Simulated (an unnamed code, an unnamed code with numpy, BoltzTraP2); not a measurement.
## CsTlCl2 (invented, alpha-NaFeO2 type): Seebeck coefficient, 300 K against p-type doping, fitted and tested on a withheld row

System: CsTlCl2 (invented, alpha-NaFeO2 type), 1 Cs, 1 Tl and 2 Cl in the cell, space group R-3m. Cell as run: a = 8.310, b = 8.310, c = 8.310 Å, angles 33.6, 33.6, 33.6°, 4 atoms. From the study “Band extrema and thermoelectric coefficients of CsTlCl2 (invented, alpha-NaFeO2 type)”.

Method: DFT PBE, scalar-relativistic, plane waves, PAW (unnamed code). Settings shared by all rows: cutoff 420 eV. Semilocal functionals usually give gaps that are too small, and light masses that are too light along with them. Spin–orbit coupling is left out, which can shift and split bands of the heavier elements. The structure was built on a prototype and is not known to exist; its stability against other structures was not tested.

Boltzmann transport in rigid bands with a constant relaxation time, without phonon drag. Mean of the diagonal.

Computed values, one withheld:

```csv
p-type doping (cm⁻³),"Seebeck coefficient, 300 K (μV/K)"
1.000e17,947.7
1.000e18,749.3
3.000e18,654.7
1.000e19,?
3.000e19,456.5
1.000e20,353.3
3.000e20,260.3
1.000e21,161.1
```

**Question.** Fit the rows given and predict the Seebeck coefficient, 300 K at p-type doping = 1.000e19 cm⁻³.

**Law.** For a non-degenerate semiconductor the Seebeck coefficient moves by (k/e) ln 10 = 198 μV/K for each decade of carriers, a straight line in log10 n. Only rows with |S| over 200 μV/K (a picked bound, near the onset of degeneracy) and past any maximum of |S| are used. In symbols, S = c0 + c1 log10 n, with Seebeck coefficient, 300 K in μV/K.

**Fit.** Least squares on 6 rows: the means are 18.9052 for log10 n and 570.3 for the value; the sums about the means are Sxx = 8.62863 and Sxy = -1707.09. So c1 = Sxy/Sxx = -197.841 and c0 = 570.3 − c1 × 18.9052 = 4310.51.

```csv
p-type doping (cm⁻³),log10 n,computed,fit,computed − fit
1.000e17,17,947.7,947.21,0.49
1.000e18,18,749.3,749.37,-0.07
3.000e18,18.477,654.7,655.00,-0.30
3.000e19,19.477,456.5,457.16,-0.66
1.000e20,20,353.3,353.69,-0.39
3.000e20,20.477,260.3,259.32,0.98
```

The slope is -198 μV/K a decade, 100 % of the non-degenerate 198.

**Prediction.** At p-type doping = 1.000e19 cm⁻³, log10 n = 19, so the law predicts 551.53 μV/K. The computed value is 551.0 μV/K, 0.53 below the prediction (0.1 % of it). The row lies between fitted rows, so this is an interpolation. The miss is about equal to the rms residual of the fit, 0.56.

Measured cost of this study's runs, whether or not they are used above (unnamed code, PBE, CsTlCl2, 4 atoms, k-mesh 6×6×6, cutoff 420 eV), all on 2 threads of Arm Neoverse V2, shared host:

| run | dense mesh | runs | wall time |
| --- | --- | --- | --- |
| SCF | – | 1 | 2.7 s |
| cell relaxation | – | 2 | 14 s each |
| SCF, dense-mesh levels and bands, from a saved state | 18×18×18 | 1 | 47 s |
| SCF and states at listed k-points, from a saved state | – | 3 | 4.5 to 18 s each |

[Launcher and loader lines and one remark on files are left out of these logs.]

[Logs are printed without paths, hosts, clocks, repeated set-up lines and the standing remarks that a program may print on its own settings, such as how far it seeks lower states.]

[Hosts, paths, dates, database ids (printed as entryN), source tags and the programs' standing remarks are cut or masked in the printed files.]
